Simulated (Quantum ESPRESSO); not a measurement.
# GaAs: band edges, effective masses and transport, part 2 of 6

Wanted: the gap, valleys, effective masses and constant-relaxation-time transport of GaAs.

Quantum ESPRESSO 7.5; DFT PBEsol, scalar-relativistic, plane waves, GBRV ultrasoft pseudopotentials.

So far, gap on the ground-state mesh (eV): step 2 (a first look on a coarse mesh) 0.450.

## 3. Relaxation

Band edges move by tens of meV for each per cent of volume, so cell and ions are relaxed before anything is read from the bands.

Input file relax.in:

```
&control
   calculation = 'vc-relax'
   prefix = 'x'
   outdir = './tmp'
   pseudo_dir = './pseudo'
   tprnfor = .true.
   tstress = .true.
   forc_conv_thr = 2.0d-05
   etot_conv_thr = 1.0d-07
   nstep = 40
/
&system
   ibrav = 0
   nat = 2
   ntyp = 2
   ecutwfc = 45.0
   ecutrho = 270.0
   occupations = 'fixed'
   nbnd = 14
/
&electrons
   conv_thr = 1.0d-11
   mixing_beta = 0.7
   electron_maxstep = 100
/
&ions
/
&cell
   press_conv_thr = 0.1
/
ATOMIC_SPECIES
 Ga     69.7230  Ga.upf
 As     74.9216  As.upf
CELL_PARAMETERS angstrom
     0.000000000    2.826500000    2.826500000
     2.826500000    0.000000000    2.826500000
     2.826500000    2.826500000    0.000000000
ATOMIC_POSITIONS crystal
 Ga     0.000000000   0.000000000   0.000000000
 As     0.250000000   0.250000000   0.250000000
K_POINTS automatic
 10 10 10 0 0 0
```

Started as:

```sh
$ OMP_NUM_THREADS=1 mpirun -n 8 pw.x -nk 8 -in relax.in > relax.out
```

Output:

```text
[banner, memory and clock lines left out]
Program PWSCF v.7.5

     Message from routine setup:
     using ibrav=0 with symmetry is DISCOURAGED, use correct ibrav instead

     G-vector sticks info

     bravais-lattice index     =            0
     lattice parameter (alat)  =       7.5538  a.u.
     unit-cell volume          =     304.7709 (a.u.)^3
     number of atoms/cell      =            2
     number of atomic types    =            2
     number of electrons       =        24.00
     number of Kohn-Sham states=           14
     kinetic-energy cutoff     =      45.0000  Ry
     charge density cutoff     =     270.0000  Ry
     scf convergence threshold =      1.0E-11
     mixing beta               =       0.7000
     number of iterations used =            8  plain     mixing
     energy convergence thresh.=      1.0E-07
     force convergence thresh. =      2.0E-05
     press convergence thresh. =      1.0E-01
     Exchange-correlation= SLA  PW   PSX  PSC
                           (   1   4  10   8   0   0   0)
     nstep                     =           40

     celldm(1)=   7.553754  celldm(2)=   0.000000  celldm(3)=   0.000000
     celldm(4)=   0.000000  celldm(5)=   0.000000  celldm(6)=   0.000000

     crystal axes: (cart. coord. in units of alat)
               a(1) = (   0.000000   0.707107   0.707107 )
               a(2) = (   0.707107   0.000000   0.707107 )
               a(3) = (   0.707107   0.707107   0.000000 )

     reciprocal axes: (cart. coord. in units 2 pi/alat)
               b(1) = ( -0.707107  0.707107  0.707107 )
               b(2) = (  0.707107 -0.707107  0.707107 )
               b(3) = (  0.707107  0.707107 -0.707107 )

     PseudoPot. # 1 for Ga read from file:
     ./pseudo/Ga.upf
     Pseudo is Ultrasoft + core correction, Zval = 19.0
     Using radial grid of  871 points,  6 beta functions with:
                l(1) =   0
                l(2) =   0
                l(3) =   1
                l(4) =   1
                l(5) =   2
                l(6) =   2
     Q(r) pseudized with  8 coefficients,  rinner =    1.250   1.250   1.250
                                                       1.250   1.250

     PseudoPot. # 2 for As read from file:
     ./pseudo/As.upf
     Pseudo is Ultrasoft + core correction, Zval =  5.0
     Using radial grid of  875 points,  6 beta functions with:
                l(1) =   0
                l(2) =   0
                l(3) =   1
                l(4) =   1
                l(5) =   2
                l(6) =   2
     Q(r) pseudized with  8 coefficients,  rinner =    1.300   1.300   1.300
                                                       1.300   1.300

     atomic species   valence    mass     pseudopotential
     Ga               19.00    69.72300     Ga( 1.00)
     As                5.00    74.92160     As( 1.00)

     24 Sym. Ops. (no inversion) found

   Cartesian axes

     site n.     atom                  positions (alat units)
         1        Ga     tau(   1) = (   0.0000000   0.0000000   0.0000000  )
         2        As     tau(   2) = (   0.3535534   0.3535534   0.3535534  )

     number of k points=    47
                       cart. coord. in units 2pi/alat
        k(    1) = (   0.0000000   0.0000000   0.0000000), wk =   0.0020000
        k(    2) = (   0.0707107   0.0707107  -0.0707107), wk =   0.0160000
        k(    3) = (   0.1414214   0.1414214  -0.1414214), wk =   0.0160000
        k(    4) = (   0.2121320   0.2121320  -0.2121320), wk =   0.0160000
        k(    5) = (   0.2828427   0.2828427  -0.2828427), wk =   0.0160000
        k(    6) = (  -0.3535534  -0.3535534   0.3535534), wk =   0.0080000
        k(    7) = (   0.1414214  -0.0000000   0.0000000), wk =   0.0120000
        k(    8) = (   0.2121320   0.0707107  -0.0707107), wk =   0.0480000
        k(    9) = (   0.2828427   0.1414214  -0.1414214), wk =   0.0480000
        k(   10) = (   0.3535534   0.2121320  -0.2121320), wk =   0.0480000
        k(   11) = (  -0.2828427  -0.4242641   0.4242641), wk =   0.0480000
        k(   12) = (  -0.2121320  -0.3535534   0.3535534), wk =   0.0480000
        k(   13) = (  -0.1414214  -0.2828427   0.2828427), wk =   0.0480000
        k(   14) = (  -0.0707107  -0.2121320   0.2121320), wk =   0.0480000
        k(   15) = (   0.0000000  -0.1414214   0.1414214), wk =   0.0240000
        k(   16) = (   0.2828427  -0.0000000   0.0000000), wk =   0.0120000
[...]
Dense  grid:    22995 G-vectors     FFT dimensions: (  40,  40,  40)

     Smooth grid:    12387 G-vectors     FFT dimensions: (  36,  36,  36)

     Initial potential from superposition of free atoms

     starting charge      22.9998, renormalised to      24.0000
     Starting wfcs are   16 randomized atomic wfcs

     per-process dynamical memory:    31.9 Mb

     Self-consistent Calculation

     iteration #  1     ecut=    45.00 Ry     beta= 0.70
     Davidson diagonalization with overlap
     ethr =  1.00E-02,  avg # of iterations =  3.1

     total energy              =    -450.67387026 Ry
     estimated scf accuracy    <       6.64587418 Ry

     iteration #  2     ecut=    45.00 Ry     beta= 0.70
     Davidson diagonalization with overlap
     ethr =  1.00E-02,  avg # of iterations =  3.0

     total energy              =    -454.29793371 Ry
     estimated scf accuracy    <       6.51554028 Ry

     iteration #  3     ecut=    45.00 Ry     beta= 0.70
     Davidson diagonalization with overlap
     ethr =  1.00E-02,  avg # of iterations =  2.2

     total energy              =    -455.02836941 Ry
     estimated scf accuracy    <       0.41407242 Ry

     iteration #  4     ecut=    45.00 Ry     beta= 0.70
     Davidson diagonalization with overlap
     ethr =  1.73E-03,  avg # of iterations =  2.1

     total energy              =    -455.00063562 Ry
     estimated scf accuracy    <       0.10539358 Ry

     iteration #  5     ecut=    45.00 Ry     beta= 0.70
     Davidson diagonalization with overlap
     ethr =  4.39E-04,  avg # of iterations =  2.0

     total energy              =    -455.02035239 Ry
     estimated scf accuracy    <       0.00175407 Ry

     iteration #  6     ecut=    45.00 Ry     beta= 0.70
     Davidson diagonalization with overlap
     ethr =  7.31E-06,  avg # of iterations =  5.6

     total energy              =    -455.02130408 Ry
     estimated scf accuracy    <       0.00012077 Ry

     iteration #  7     ecut=    45.00 Ry     beta= 0.70
     Davidson diagonalization with overlap
     ethr =  5.03E-07,  avg # of iterations =  3.7

     total energy              =    -455.02132070 Ry
     estimated scf accuracy    <       0.00008336 Ry

[...]
1.300   1.300

     atomic species   valence    mass     pseudopotential
     Ga               19.00    69.72300     Ga( 1.00)
     As                5.00    74.92160     As( 1.00)

     24 Sym. Ops. (no inversion) found

   Cartesian axes

     site n.     atom                  positions (alat units)
         1        Ga     tau(   1) = (   0.0000000  -0.0000000  -0.0000000  )
         2        As     tau(   2) = (   0.3537394   0.3537394   0.3537394  )

     number of k points=    47
                       cart. coord. in units 2pi/alat
[...]
k(   40) = (   0.0000000  -0.2826940   0.4240410), wk =   0.0480000
        k(   41) = (  -0.1413470  -0.5653880   0.7067349), wk =   0.0480000
        k(   42) = (  -0.0706735  -0.4947145   0.6360614), wk =   0.0960000
        k(   43) = (  -0.0000000  -0.4240410   0.5653880), wk =   0.0480000
        k(   44) = (  -0.7067349   0.1413470  -0.0000000), wk =   0.0240000
        k(   45) = (  -0.1413470  -0.4240410   0.7067349), wk =   0.0480000
        k(   46) = (  -0.0706735  -0.3533675   0.6360614), wk =   0.0480000
        k(   47) = (  -0.7067349   0.2826940  -0.0000000), wk =   0.0240000

     Dense  grid:    22995 G-vectors     FFT dimensions: (  40,  40,  40)

     Smooth grid:    12387 G-vectors     FFT dimensions: (  36,  36,  36)

     Initial potential from superposition of free atoms

     starting charge      22.9998, renormalised to      24.0000
     Starting wfcs are   16 randomized atomic wfcs

     per-process dynamical memory:    35.6 Mb

     Self-consistent Calculation

[...]
c_bands:  1 eigenvalues not converged
     c_bands:  1 eigenvalues not converged
[...]
total energy              =    -455.02135321 Ry
[...]
iteration # 13     ecut=    45.00 Ry     beta= 0.70
     Davidson diagonalization with overlap
     ethr =  5.48E-10,  avg # of iterations =  2.0

     total energy              =    -455.02135324 Ry
     estimated scf accuracy    <          1.4E-10 Ry

     iteration # 14     ecut=    45.00 Ry     beta= 0.70
     Davidson diagonalization with overlap
     ethr =  5.98E-13,  avg # of iterations =  6.3

     total energy              =    -455.02135324 Ry
     estimated scf accuracy    <          1.5E-09 Ry

     iteration # 15     ecut=    45.00 Ry     beta= 0.70
     Davidson diagonalization with overlap
     ethr =  5.98E-13,  avg # of iterations =  2.0

     total energy              =    -455.02135324 Ry
     estimated scf accuracy    <          5.2E-10 Ry

     iteration # 16     ecut=    45.00 Ry     beta= 0.70
     Davidson diagonalization with overlap
     ethr =  5.98E-13,  avg # of iterations =  2.5

     total energy              =    -455.02135324 Ry
     estimated scf accuracy    <          1.1E-11 Ry

     iteration # 17     ecut=    45.00 Ry     beta= 0.70
     Davidson diagonalization with overlap
     ethr =  1.00E-13,  avg # of iterations =  1.1

     total energy              =    -455.02135324 Ry
     estimated scf accuracy    <          3.4E-12 Ry

     iteration # 18     ecut=    45.00 Ry     beta= 0.70
     Davidson diagonalization with overlap
     ethr =  1.00E-13,  avg # of iterations =  1.0

     total energy              =    -455.02135324 Ry
     estimated scf accuracy    <          3.9E-13 Ry

     iteration # 19     ecut=    45.00 Ry     beta= 0.70
     Davidson diagonalization with overlap
     ethr =  1.00E-13,  avg # of iterations =  1.0

     total energy              =    -455.02135324 Ry
     estimated scf accuracy    <          1.1E-13 Ry

     iteration # 20     ecut=    45.00 Ry     beta= 0.70
     Davidson diagonalization with overlap
     ethr =  1.00E-13,  avg # of iterations =  1.0

     End of self-consistent calculation

          k = 0.0000 0.0000 0.0000 (  1471 PWs)   bands (ev):

[...]
k = 0.3534 0.2120-0.2120 (  1559 PWs)   bands (ev):

[...]
k = 0.0000-0.1413 0.1413 (  1538 PWs)   bands (ev):

[...]
k = 0.2827 0.0000-0.0000 (  1535 PWs)   bands (ev):

[...]
k = 0.3534 0.0707-0.0707 (  1551 PWs)   bands (ev):

[...]
k = 0.4240 0.1413-0.1413 (  1567 PWs)   bands (ev):

[...]
k = 0.0000-0.2827 0.2827 (  1554 PWs)   bands (ev):

[...]
k = 0.4240 0.0000-0.0000 (  1572 PWs)   bands (ev):

[...]
k = 0.4947 0.0707-0.0707 (  1565 PWs)   bands (ev):

[...]
k = 0.5654 0.0000-0.0000 (  1584 PWs)   bands (ev):

[...]
k = 0.0000-0.5654 0.5654 (  1558 PWs)   bands (ev):

[...]
k = 0.2827 0.1413 0.0000 (  1549 PWs)   bands (ev):

[...]
k = 0.3534 0.2120-0.0707 (  1555 PWs)   bands (ev):

[...]
k = 0.4240 0.1413 0.0000 (  1561 PWs)   bands (ev):

[...]
k =-0.2120-0.4947 0.6361 (  1562 PWs)   bands (ev):

[...]
k =-0.1413-0.4240 0.5654 (  1552 PWs)   bands (ev):

[...]
k =-0.0707-0.3534 0.4947 (  1554 PWs)   bands (ev):

[...]
k = 0.0000-0.2827 0.4240 (  1556 PWs)   bands (ev):

   -86.9834 -86.9834 -86.9832  -7.6781  -7.5715  -7.5656  -7.5216  -7.5112
[...]
k =-0.1413-0.5654 0.7067 (  1558 PWs)   bands (ev):

   -86.9835 -86.9834 -86.9832  -7.6980  -7.5562  -7.5524  -7.5341  -7.5048
[...]
k =-0.0707-0.4947 0.6361 (  1566 PWs)   bands (ev):

   -86.9836 -86.9835 -86.9833  -7.6991  -7.5592  -7.5511  -7.5307  -7.5070
[...]
k =-0.0000-0.4240 0.5654 (  1564 PWs)   bands (ev):

   -86.9836 -86.9835 -86.9832  -7.6945  -7.5644  -7.5536  -7.5256  -7.5106
    -3.1680   0.5689   3.2086   4.6711   9.8461  12.5162

          k =-0.7067 0.1413-0.0000 (  1564 PWs)   bands (ev):

   -86.9836 -86.9834 -86.9833  -7.7056  -7.5516  -7.5483  -7.5359  -7.5040
    -3.0710   0.3559   4.1105   4.1756   9.2335   9.4626

          k =-0.1413-0.4240 0.7067 (  1562 PWs)   bands (ev):

   -86.9836 -86.9835 -86.9832  -7.6927  -7.5654  -7.5541  -7.5263  -7.5096
    -3.3129   0.7447   3.5197   4.4596  10.9660  11.2782

          k =-0.0707-0.3534 0.6361 (  1566 PWs)   bands (ev):

   -86.9836 -86.9836 -86.9832  -7.6946  -7.5655  -7.5522  -7.5253  -7.5110
    -3.1329   0.5568   3.3757   4.2348  11.1217  11.7185

          k =-0.7067 0.2827-0.0000 (  1572 PWs)   bands (ev):

   -86.9837 -86.9836 -86.9833  -7.6981  -7.5623  -7.5501  -7.5280  -7.5093
    -3.0376   0.4643   3.6471   3.8179  10.9711  11.1322

     highest occupied, lowest unoccupied level (ev):     7.1401    7.5820

!    total energy              =    -455.02135324 Ry
     estimated scf accuracy    <          2.3E-16 Ry

     The total energy is the sum of the following terms:
     one-electron contribution =    -407.22903437 Ry
     hartree contribution      =     211.35052259 Ry
     xc contribution           =     -79.30741735 Ry
     ewald contribution        =    -179.83542412 Ry

     convergence has been achieved in  20 iterations

     Forces acting on atoms (cartesian axes, Ry/au):

     atom    1 type  1   force =     0.00000000    0.00000000    0.00000000
     atom    2 type  2   force =     0.00000000    0.00000000    0.00000000

     Total force =     0.000000     Total SCF correction =     0.000000

     Computing stress (Cartesian axis) and pressure

          total   stress  (Ry/bohr**3)                   (kbar)     P=        0.03
   0.00000017   0.00000000   0.00000000            0.03        0.00        0.00
   0.00000000   0.00000017  -0.00000000            0.00        0.03       -0.00
   0.00000000  -0.00000000   0.00000017            0.00       -0.00        0.03

     XML data file, charge density, pseudopotentials, collected wavefunctions
```

The job ended after 9.4 s (8 MPI ranks of AMD EPYC 9B45 (Zen 5), shared host; peak memory 0.08 GiB).

Little changed from the start: no atom moved by 0.005 Å and no cell edge by 0.1 %.

This step gave:

```
free energy                  : -6190.8809 eV
energy per atom              : -3095.4404 eV
volume per atom              : 22.62 Å³
pressure                     : 0.003000 GPa
gap on the ground-state mesh : 0.4419 eV
```

(Part 2 of 6 ends here.)

[Launcher and loader lines and one remark on files are left out of these logs.]

[Logs are printed without paths, hosts, clocks, repeated set-up lines and the standing remarks that a program may print on its own settings, such as how far it seeks lower states.]

[Hosts, paths, dates, database ids (printed as entryN), source tags and the programs' standing remarks are cut or masked in the printed files.]
